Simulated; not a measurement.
# Calculated records

Some values are withheld and marked by numbers in brackets.

```xyz
8
Lattice="3.213 0.000 0.000 -1.607 2.783 0.000 0.000 0.000 54.483" Properties=species:S:1:pos:R:3 subject="The stack of Ta2CS2 MXene under 2H-WSSe, shifted by two thirds of the diagonal under a gate" method="plane-wave DFT, LDA, built-in PAW (and 1 further level or step)" program="unnamed code" settings_of_one_run="cutoff 420 eV, 36×36×1 k-mesh, Fermi-Dirac occupations, smearing width 0.05 eV, 2 layers, gates one, above, added electrons 0, PAW set soft 2, distance from the layer to a gate 4.5 Å" cost="12 runs, 37 min in all on 4 threads of Arm Neoverse V1, shared host (the runs of this entry)" notes="The program’s warnings: xc potential rough in thin density. The main runs have no spin polarisation; a magnetic state could lie lower and would change these results. Spin-orbit coupling is left out, which matters for the bands of elements this heavy. The MXene’s terminations sit over the metal atoms of its far layer; the site over carbon or nitrogen, which some compounds prefer, was not run." gap_with_uncharged_gates="none" gate_voltage_at_10x1e13_holes_per_cm2="[1]" gate_voltage_at_10x1e13_electrons_per_cm2="+7.37 V" total_capacitance_near_6p5x1e13_holes_per_cm2="[2]"
S     0.000    1.855   21.400
Ta    1.607    0.928   23.020
C     0.000    0.000   24.193
Ta    0.000    1.855   25.370
S     1.607    0.928   26.989
Se    0.000    0.000   29.877
W     1.607    0.928   31.567
S     0.000    0.000   33.083
```

Q: Give the missing entries.

[1] gate voltage at 10×10¹³ holes per cm² (Ta2CS2 MXene under 2H-WSSe, AC): -6.60 V. Putting 10×10¹³ holes per cm² on the layer takes -6.60 V on the gate; how far the Fermi level moves against the bands is taken for single layers without spin and with an even electron count alone.
[2] total capacitance near 6.5×10¹³ holes per cm² (Ta2CS2 MXene under 2H-WSSe, AC): 2.45 µF/cm². Plates 4.5 Å apart would give 1.97 µF/cm² in vacuum; the computed total runs from 2.2 to 2.45 µF/cm². A value over that of the plates means that the screening charge has its centre outside the outer atoms; a low density of states works the other way.

[Logs are printed without paths, hosts, clocks, repeated set-up lines and the standing remarks that a program may print on its own settings, such as how far it seeks lower states.]

[Hosts, paths, dates, database ids (printed as entryN), source tags and the programs' standing remarks are cut or masked in the printed files.]

[Maps of the electrostatic potential energy from the program leave out the sawtooth potential of an applied field or a dipole correction, so their vacuum need not be flat; planar profiles and work functions include it.]
